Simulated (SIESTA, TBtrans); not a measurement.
## Transport through 9 atomic layers of GaAs(001), As-terminated, between Ag(100) leads (relaxed at zero bias, lead layers held)

Which level of theory is enough for the transmission of 9 atomic layers of GaAs(001), As-terminated, between Ag(100) leads (relaxed at zero bias, lead layers held)? The current runs along the third cell vector; the first and last atoms are layers of the leads.

Program: SIESTA 5.4.2 and TBtrans 5.4.2. Level of theory: PBE, numerical atomic orbitals (DZP), PseudoDojo norm-conserving files converted to PSML; other levels are named step by step, in the first sound run; inputs show where later runs differ. Results are calculated unless marked as measured.

## (1) Starting point

The cell holds 35 atoms: 26 Ag, 5 As and 4 Ga. Cell: a = 4.150 Å, b = 4.150 Å, c = 39.703 Å, α = 90.0°, β = 90.0°, γ = 90.0°. Regions: left electrode layer, 8 atoms (8 Ag); scattering region, 19 atoms (10 Ag, 5 As and 4 Ga); right electrode layer, 8 atoms (8 Ag). The structure's axis is c.

## (2) Relaxing the channel

The cell was put together by a script, and a conductance hangs on how the channel binds, so the channel relaxes first, in a cell of fixed length. The input lists the atoms that are held; the electrode layers are among them, since they must match the electrode run.

The input, RELAX.fdf:

```
SystemLabel RELAX
NumberOfAtoms 35
NumberOfSpecies 3
%block ChemicalSpeciesLabel
  1 47 Ag
  2 33 As
  3 31 Ga
%endblock ChemicalSpeciesLabel
LatticeConstant 1.0 Ang
%block LatticeVectors
  4.150000 0.000000 0.000000
  0.000000 4.150000 0.000000
  0.000000 0.000000 39.703082
%endblock LatticeVectors
AtomicCoordinatesFormat Ang
%block AtomicCoordinatesAndAtomicSpecies
  0.000000 0.000000 1.037500 1
  2.075000 2.075000 1.037500 1
  2.075000 0.000000 3.112500 1
  0.000000 2.075000 3.112500 1
  0.000000 0.000000 5.187500 1
  2.075000 2.075000 5.187500 1
  2.075000 0.000000 7.262500 1
  0.000000 2.075000 7.262500 1
  0.000000 0.000000 9.337500 1
  2.075000 2.075000 9.337500 1
  2.075000 0.000000 11.412500 1
  0.000000 2.075000 11.412500 1
  0.000000 0.000000 13.171129 2
  2.075000 0.000000 14.581857 3
  2.075000 2.075000 15.992585 2
  0.000000 2.075000 17.403313 3
  0.000000 0.000000 18.814041 2
  2.075000 0.000000 20.224769 3
  2.075000 2.075000 21.635497 2
  0.000000 2.075000 23.046225 3
  0.000000 0.000000 24.456953 2
  2.075000 0.000000 26.215582 1
  0.000000 2.075000 26.215582 1
  0.000000 0.000000 28.290582 1
  2.075000 2.075000 28.290582 1
  2.075000 0.000000 30.365582 1
  0.000000 2.075000 30.365582 1
  0.000000 0.000000 32.440582 1
  2.075000 2.075000 32.440582 1
  2.075000 0.000000 34.515582 1
  0.000000 2.075000 34.515582 1
  0.000000 0.000000 36.590582 1
  2.075000 2.075000 36.590582 1
  2.075000 0.000000 38.665582 1
  0.000000 2.075000 38.665582 1
%endblock AtomicCoordinatesAndAtomicSpecies
XC.Functional GGA
XC.Authors PBE
PAO.BasisSize DZP
PAO.EnergyShift 0.01 Ry
PAO.SplitNorm 0.15
Mesh.Cutoff 200 Ry
ElectronicTemperature 1200 K
Spin non-polarized
MaxSCFIterations 100
SCF.MustConverge false
SCF.DM.Tolerance 0.001
SCF.H.Tolerance 0.01 eV
SCF.Mixer.Method Pulay
SCF.Mixer.Weight 0.1
SCF.Mixer.History 8
WriteMullikenPop 1
%block kgrid.MonkhorstPack
  3 0 0 0.0
  0 3 0 0.0
  0 0 1 0.0
%endblock kgrid.MonkhorstPack
MD.TypeOfRun Broyden
MD.Steps 14
MD.MaxForceTol 0.1 eV/Ang
MD.MaxDispl 0.15 Ang
Geometry.Must.Converge false
WriteForces true
WriteMDXmol true
%block Geometry.Constraints
  atom [1 -- 8]
  atom [28 -- 35]
%endblock Geometry.Constraints
```

Command:

```console
$ OMP_NUM_THREADS=1 mpirun -n 4 siesta RELAX.fdf > relax.out
```

The log of the run:

```text
[set-up: chosen lines alone; mixer, timer, moment and ruler lines and repeats of a warning are left out throughout]
                           *  WELCOME TO SIESTA  *
reinit: Reading from file RELAX.fdf
reinit: System Label: RELAX
Semicore shell(s) with  8 electrons included in the valence for Ag
Semicore shell(s) with 10 electrons included in the valence for As
Semicore shell(s) with 10 electrons included in the valence for Ga
%block PAO.Basis                 # Define Basis set
# WARNING: This information might be incomplete!
Ag                    5                    # Species label, number of l-shells
 n=4   0   1                         # n, l, Nzeta
   2.481
   1.000
 n=5   0   2                         # n, l, Nzeta
   6.899      5.057
   1.000      1.000
 n=4   1   1                         # n, l, Nzeta
   2.799
   1.000
 n=5   1   1                         # n, l, Nzeta
   6.899
   1.000
 n=4   2   2                         # n, l, Nzeta
   4.369      2.859
   1.000      1.000
As                    4                    # Species label, number of l-shells
 n=4   0   2                         # n, l, Nzeta
   4.878      3.442
   1.000      1.000
 n=4   1   2                         # n, l, Nzeta
   6.330      4.543
   1.000      1.000
 n=3   2   1                         # n, l, Nzeta
   2.547
   1.000
 n=4   2   1                         # n, l, Nzeta
   6.330
   1.000
Ga                    4                    # Species label, number of l-shells
 n=4   0   2                         # n, l, Nzeta
   5.761      4.135
   1.000      1.000
 n=4   1   2                         # n, l, Nzeta
   7.969      5.866
   1.000      1.000
 n=3   2   1                         # n, l, Nzeta
   3.094
   1.000
 n=4   2   1                         # n, l, Nzeta
   7.969
   1.000
%endblock PAO.Basis
siesta: System type = bulk
initatomlists: Number of atoms, orbitals, and projectors:     35   656   630
redata: Spin configuration                          = none
redata: Mesh Cutoff                                 =   200.0000 Ry
redata: Max. number of SCF Iter                     =      100
Total number of electrons:   621.000000
siesta: k-grid: Number of k-points = 5
  [ 1 -- 8 ]
  [ 28 -- 35 ]
                        Begin Broyden opt. move =      0
Attempting to read DM from file... Failed...
InitMesh: MESH = 36 x 36 x 360 = 466560
InitMesh: Mesh cutoff (required, used) =   200.000   207.975 Ry
[...]
iscf     Eharris(eV)        E_KS(eV)     FreeEng(eV)     dDmax    Ef(eV) dHmax(eV)
   scf:    1  -128427.359248  -131079.828446  -131080.326634  1.358100 -0.959478238.092006
   scf:    2   490077.784857    66178.136065    66176.507857 39.329608  1.108262**********
   scf:    3  -120778.658707  -131724.223789  -131724.870770 39.747069 -1.695427168.449161
   scf:    4  -132367.495038  -132312.784752  -132313.308314  0.336996 -1.746075 34.441234
   scf:    5  -132370.884372  -132355.941926  -132356.498767  0.156583 -1.876232 20.321816
   scf:    6  -132176.907679  -132307.972588  -132308.439707  0.254585 -2.108189 60.574234
   scf:    7  -132380.245699  -132379.786110  -132380.277724  0.142745 -2.217344 11.646646
   scf:    8  -132366.113290  -132383.674234  -132384.181690  0.221939 -2.467779 17.054105
   scf:    9  -132389.605924  -132387.124626  -132387.637880  0.031867 -2.502426 10.920083
   scf:   10  -132390.110247  -132388.975635  -132389.485298  0.020906 -2.488503  5.642378
   scf:   11  -132389.351255  -132389.181651  -132389.692690  0.006692 -2.510755  4.573332
   scf:   12  -132389.625522  -132389.617828  -132390.129668  0.013678 -2.544579  0.560229
[... 56 or more further cycles, with the geometry moves between them ...]
   scf:    5  -132389.111288  -132389.201053  -132389.693187  0.022314 -2.579709  4.580244
   scf:    6  -132389.667730  -132389.568078  -132390.069639  0.010991 -2.575684  2.751939
   scf:    7  -132389.815440  -132389.716229  -132390.220496  0.004193 -2.578864  1.197938
   scf:    8  -132389.784224  -132389.756123  -132390.262525  0.003198 -2.581888  0.591625
   scf:    9  -132389.766997  -132389.761872  -132390.268794  0.000865 -2.582816  0.507138
   scf:   10  -132389.773130  -132389.774055  -132390.283885  0.004271 -2.588414  0.078215
   scf:   11  -132389.774001  -132389.774098  -132390.283991  0.000328 -2.588178  0.094330
   scf:   12  -132389.773913  -132389.774035  -132390.284216  0.000635 -2.588467  0.060381
   scf:   13  -132389.773932  -132389.774002  -132390.284321  0.000615 -2.588559  0.023832
   scf:   14  -132389.773862  -132389.773935  -132390.284344  0.000332 -2.588671  0.011826
   scf:   15  -132389.773915  -132389.773927  -132390.284356  0.000335 -2.588674  0.011539
   scf:   16  -132389.773934  -132389.773931  -132390.284359  0.000147 -2.588683  0.007606
SCF Convergence by DM+H criterion
max |DM_out - DM_in|         :     0.0001465903
max |H_out - H_in|      (eV) :     0.0076055261
SCF cycle converged after 16 iterations
[...]
siesta: E_KS(eV) =          -132389.7739
[...]
Max    0.078276    constrained
[...]
outcoor: Relaxed atomic coordinates (Ang):
[...]
siesta: Final energy (eV):
siesta:  Band Struct. =  -18836.010696
siesta:       Kinetic =   54695.074042
siesta:       Hartree =  125976.772555
siesta:         Edftu =       0.000000
siesta:       Eso     =       0.000000
siesta:    Ext. field =       0.000000
siesta:         Exch. =  -20712.248213
siesta:         Corr. =   -1180.753716
siesta:     Bulk bias =       0.000000
siesta:   Exch.-corr. =  -21893.001929
siesta:  Ion-electron = -308122.472547
siesta:       Ion-ion =   16953.853949
siesta:       Ekinion =       0.000000
siesta: D3 dispersion =       0.000000
siesta:         Total = -132389.773931
siesta:         Fermi =      -2.588683
[...]
WARNING: BASIS_ENTHALPY and BASIS_HARRIS_ENTHALPY files are deprecated. They will be removed in future releases.
[...]
Job completed
Job completed
```

It took 4.4 min on 4 MPI ranks of Arm Neoverse V1, shared host; peak memory 1.1 GiB.

The steps of the relaxation:

```
step  energy less that of the first step (eV)
   1                                   0.0000
   2                                  -0.0215
   3                                  -0.1198
   4                                  -0.1230
```

The atoms that moved most (Å):

```
atom     dx     dy      dz  length
Ag23  0.000  0.000   0.157   0.157
Ag11  0.000  0.000  -0.154   0.154
Ag12  0.000  0.000   0.094   0.094
Ag22  0.000  0.000  -0.094   0.094
Ga20  0.000  0.000  -0.057   0.057
Ga14  0.000  0.000   0.057   0.057
Ag25  0.000  0.000   0.033   0.033
As13  0.000  0.000   0.032   0.032
```

Final coordinates:

```cif
data_structure
_symmetry_space_group_name_H-M 'P 1'
_symmetry_Int_Tables_number 1
_cell_length_a 4.1500
_cell_length_b 4.1500
_cell_length_c 39.7031
_cell_angle_alpha 90.000
_cell_angle_beta 90.000
_cell_angle_gamma 90.000
_cell_volume 683.79
loop_
_atom_site_label
_atom_site_type_symbol
_atom_site_fract_x
_atom_site_fract_y
_atom_site_fract_z
_atom_site_occupancy
Ag1 Ag 0.00000 0.00000 0.02613 1
Ag2 Ag 0.50000 0.50000 0.02613 1
Ag3 Ag 0.50000 0.00000 0.07839 1
Ag4 Ag 0.00000 0.50000 0.07839 1
Ag5 Ag 0.00000 0.00000 0.13066 1
Ag6 Ag 0.50000 0.50000 0.13066 1
Ag7 Ag 0.50000 0.00000 0.18292 1
Ag8 Ag 0.00000 0.50000 0.18292 1
Ag9 Ag 0.00000 0.00000 0.23475 1
Ag10 Ag 0.50000 0.50000 0.23447 1
Ag11 Ag 0.50000 0.00000 0.28356 1
Ag12 Ag 0.00000 0.50000 0.28983 1
As13 As 0.00000 0.00000 0.33254 1
Ga14 Ga 0.50000 0.00000 0.36871 1
As15 As 0.50000 0.50000 0.40356 1
Ga16 Ga 0.00000 0.50000 0.43865 1
As17 As 0.00000 0.00000 0.47389 1
Ga18 Ga 0.50000 0.00000 0.50910 1
As19 As 0.50000 0.50000 0.54417 1
Ga20 Ga 0.00000 0.50000 0.57902 1
As21 As 0.00000 0.00000 0.61528 1
Ag22 Ag 0.50000 0.00000 0.65793 1
Ag23 Ag 0.00000 0.50000 0.66424 1
Ag24 Ag 0.00000 0.00000 0.71311 1
Ag25 Ag 0.50000 0.50000 0.71339 1
Ag26 Ag 0.50000 0.00000 0.76501 1
Ag27 Ag 0.00000 0.50000 0.76517 1
Ag28 Ag 0.00000 0.00000 0.81708 1
Ag29 Ag 0.50000 0.50000 0.81708 1
Ag30 Ag 0.50000 0.00000 0.86934 1
Ag31 Ag 0.00000 0.50000 0.86934 1
Ag32 Ag 0.00000 0.00000 0.92161 1
Ag33 Ag 0.50000 0.50000 0.92161 1
Ag34 Ag 0.50000 0.00000 0.97387 1
Ag35 Ag 0.00000 0.50000 0.97387 1
```

This step gave:

* free energy: -132390.2844 eV
* Fermi energy: -2.589 eV
* orbitals: 656
* largest force component on a free atom: 0.07828 eV/Å
* geometry steps: 5

The path lists 4 of the run's 5 geometries; the energy of the last one is missing from the table. From the first geometry to the last the energy changes by -0.149 eV.

## (3) The electrode

This step: PBE, numerical atomic orbitals (DZP), PseudoDojo norm-conserving files converted to PSML; periodic bulk run (SIESTA 5.4.2).

System of this step: principal layer of the lead. The cell holds 8 atoms: 8 Ag. Its edges and angles: a = 4.150 Å, b = 4.150 Å, c = 8.300 Å, α = 90.0°, β = 90.0°, γ = 90.0°. The structure's axis is c.

The half-infinite leads enter through self-energies, which come from the Hamiltonian of one bulk principal layer. This run also gives the lead's Fermi level, to which the junction is matched.

The input, ELEC.fdf:

```
SystemLabel ELEC
NumberOfAtoms 8
NumberOfSpecies 3
%block ChemicalSpeciesLabel
  1 47 Ag
  2 33 As
  3 31 Ga
%endblock ChemicalSpeciesLabel
LatticeConstant 1.0 Ang
%block LatticeVectors
  4.150000 0.000000 0.000000
  0.000000 4.150000 0.000000
  0.000000 0.000000 8.300000
%endblock LatticeVectors
AtomicCoordinatesFormat Ang
%block AtomicCoordinatesAndAtomicSpecies
  0.000000 0.000000 1.037500 1
  2.075000 2.075000 1.037500 1
  2.075000 0.000000 3.112500 1
  0.000000 2.075000 3.112500 1
  0.000000 0.000000 5.187500 1
  2.075000 2.075000 5.187500 1
  2.075000 0.000000 7.262500 1
  0.000000 2.075000 7.262500 1
%endblock AtomicCoordinatesAndAtomicSpecies
XC.Functional GGA
XC.Authors PBE
PAO.BasisSize DZP
PAO.EnergyShift 0.01 Ry
PAO.SplitNorm 0.15
Mesh.Cutoff 300 Ry
ElectronicTemperature 300 K
Spin non-polarized
MaxSCFIterations 200
SCF.MustConverge true
SCF.DM.Tolerance 0.0001
SCF.H.Tolerance 0.001 eV
SCF.Mixer.Method Pulay
SCF.Mixer.Weight 0.05
SCF.Mixer.History 10
WriteMullikenPop 1
%block kgrid.MonkhorstPack
  6 0 0 0.0
  0 6 0 0.0
  0 0 12 0.0
%endblock kgrid.MonkhorstPack
Diag.ParallelOverK true
TS.HS.Save true
TS.DE.Save true
```

Command:

```console
$ OMP_NUM_THREADS=1 mpirun -n 4 siesta ELEC.fdf > periodic.lead.out
```

The log of the run:

```text
[set-up: chosen lines alone; mixer, timer, moment and ruler lines and repeats of a warning are left out throughout]
                           *  WELCOME TO SIESTA  *
reinit: Reading from file ELEC.fdf
reinit: System Label: ELEC
Semicore shell(s) with  8 electrons included in the valence for Ag
Semicore shell(s) with 10 electrons included in the valence for As
Semicore shell(s) with 10 electrons included in the valence for Ga
%block PAO.Basis                 # Define Basis set
# WARNING: This information might be incomplete!
Ag                    5                    # Species label, number of l-shells
 n=4   0   1                         # n, l, Nzeta
   2.481
   1.000
 n=5   0   2                         # n, l, Nzeta
   6.899      5.057
   1.000      1.000
 n=4   1   1                         # n, l, Nzeta
   2.799
   1.000
 n=5   1   1                         # n, l, Nzeta
   6.899
   1.000
 n=4   2   2                         # n, l, Nzeta
   4.369      2.859
   1.000      1.000
As                    4                    # Species label, number of l-shells
 n=4   0   2                         # n, l, Nzeta
   4.878      3.442
   1.000      1.000
 n=4   1   2                         # n, l, Nzeta
   6.330      4.543
   1.000      1.000
 n=3   2   1                         # n, l, Nzeta
   2.547
   1.000
 n=4   2   1                         # n, l, Nzeta
   6.330
   1.000
Ga                    4                    # Species label, number of l-shells
 n=4   0   2                         # n, l, Nzeta
   5.761      4.135
   1.000      1.000
 n=4   1   2                         # n, l, Nzeta
   7.969      5.866
   1.000      1.000
 n=3   2   1                         # n, l, Nzeta
   3.094
   1.000
 n=4   2   1                         # n, l, Nzeta
   7.969
   1.000
%endblock PAO.Basis
siesta: System type = bulk
initatomlists: Number of atoms, orbitals, and projectors:      8   152   144
redata: Spin configuration                          = none
redata: Mesh Cutoff                                 =   300.0000 Ry
redata: Max. number of SCF Iter                     =      200
Total number of electrons:   152.000000
siesta: k-grid: Number of k-points = 240
Attempting to read DM from file... Failed...
InitMesh: MESH = 48 x 48 x 90 = 207360
InitMesh: Mesh cutoff (required, used) =   300.000   324.961 Ry
[...]
iscf     Eharris(eV)        E_KS(eV)     FreeEng(eV)     dDmax    Ef(eV) dHmax(eV)
   scf:    1   -33626.765966   -33702.367965   -33702.377704  1.337438 -0.231572 13.179161
   scf:    2   -33720.193649   -33711.501987   -33711.512047  0.179377 -0.526206 11.363731
   scf:    3   -33748.043763   -33737.054961   -33737.061455  0.850529 -1.933627  0.555335
   scf:    4   -33736.408120   -33736.864621   -33736.870431  0.087527 -2.103785  1.002022
   scf:    5   -33737.217442   -33737.090571   -33737.097038  0.108393 -2.141066  0.178286
   scf:    6   -33737.091818   -33737.094392   -33737.100808  0.011917 -2.100508  0.074583
   scf:    7   -33737.095800   -33737.095522   -33737.101974  0.007305 -2.106330  0.007786
mix: Pulay -- inversion failed, > SVD [rank/size] 3 / 6
   scf:    8   -33737.095524   -33737.095523   -33737.101975  0.000057 -2.106058  0.007202
   scf:    9   -33737.095532   -33737.095528   -33737.101979  0.000145 -2.106015  0.005878
   scf:   10   -33737.095534   -33737.095531   -33737.101982  0.000119 -2.105980  0.004802
   scf:   11   -33737.095535   -33737.095533   -33737.101983  0.000097 -2.105953  0.003923
   scf:   12   -33737.095536   -33737.095535   -33737.101985  0.000100 -2.105977  0.003268
   scf:   13   -33737.095541   -33737.095539   -33737.101987  0.000335 -2.105829  0.000022
   scf:   14   -33737.095539   -33737.095539   -33737.101987  0.000000 -2.105829  0.000021
SCF Convergence by DM+H criterion
max |DM_out - DM_in|         :     0.0000002941
max |H_out - H_in|      (eV) :     0.0000211428
SCF cycle converged after 14 iterations
[...]
siesta: E_KS(eV) =           -33737.0955
[...]
Max    0.000479    constrained
[...]
siesta: Final energy (eV):
siesta:  Band Struct. =   -4818.943454
siesta:       Kinetic =   11528.622797
siesta:       Hartree =    7948.866836
siesta:         Edftu =       0.000000
siesta:       Eso     =       0.000000
siesta:    Ext. field =       0.000000
siesta:         Exch. =   -4763.548441
siesta:         Corr. =    -275.729129
siesta:     Bulk bias =       0.000000
siesta:   Exch.-corr. =   -5039.277570
siesta:  Ion-electron =  -28027.602796
siesta:       Ion-ion =  -20147.704805
siesta:       Ekinion =       0.000000
siesta: D3 dispersion =       0.000000
siesta:         Total =  -33737.095539
siesta:         Fermi =      -2.105829
[...]
WARNING: BASIS_ENTHALPY and BASIS_HARRIS_ENTHALPY files are deprecated. They will be removed in future releases.
[...]
Mulliken Atomic Populations:
Atom #   charge [q] valence [e]  Species
     1    -0.000000   19.000000  Ag
     2     0.000000   19.000000  Ag
     3    -0.000000   19.000000  Ag
     4     0.000000   19.000000  Ag
     5    -0.000000   19.000000  Ag
     6     0.000000   19.000000  Ag
     7    -0.000000   19.000000  Ag
     8     0.000000   19.000000  Ag
--------------------
 Total    -0.000000
[...]
Job completed
Job completed
```

Wall time 26 s (4 MPI ranks); peak memory 0.83 GiB.

This step gave:

| Item | Value |
| --- | --- |
| free energy | -33737.1020 eV |
| Fermi energy | -2.106 eV |
| orbitals | 152 |
| largest coupling past the next principal layer | 0 eV |

SIESTA lists orbital radii in bohr. The longest on the lead's atoms, 6.90 bohr, is 3.65 Å, so two such orbitals overlap up to 7.30 Å; the nearest atoms of layers two apart are 10.58 Å apart. The projectors of the pseudopotentials let the Hamiltonian reach a little farther than the overlap.

A principal layer may touch only the next one. The stored Hamiltonian has no element past the next layer.

(Continued in part 2 of 3.)

[Logs are printed without paths, hosts, clocks, repeated set-up lines and the standing remarks that a program may print on its own settings, such as how far it seeks lower states.]

[Hosts, paths, dates, database ids (printed as entryN), source tags and the programs' standing remarks are cut or masked in the printed files.]

[The hand estimate by Mott's formula is printed only where it lies within 25 % of the full integral.]
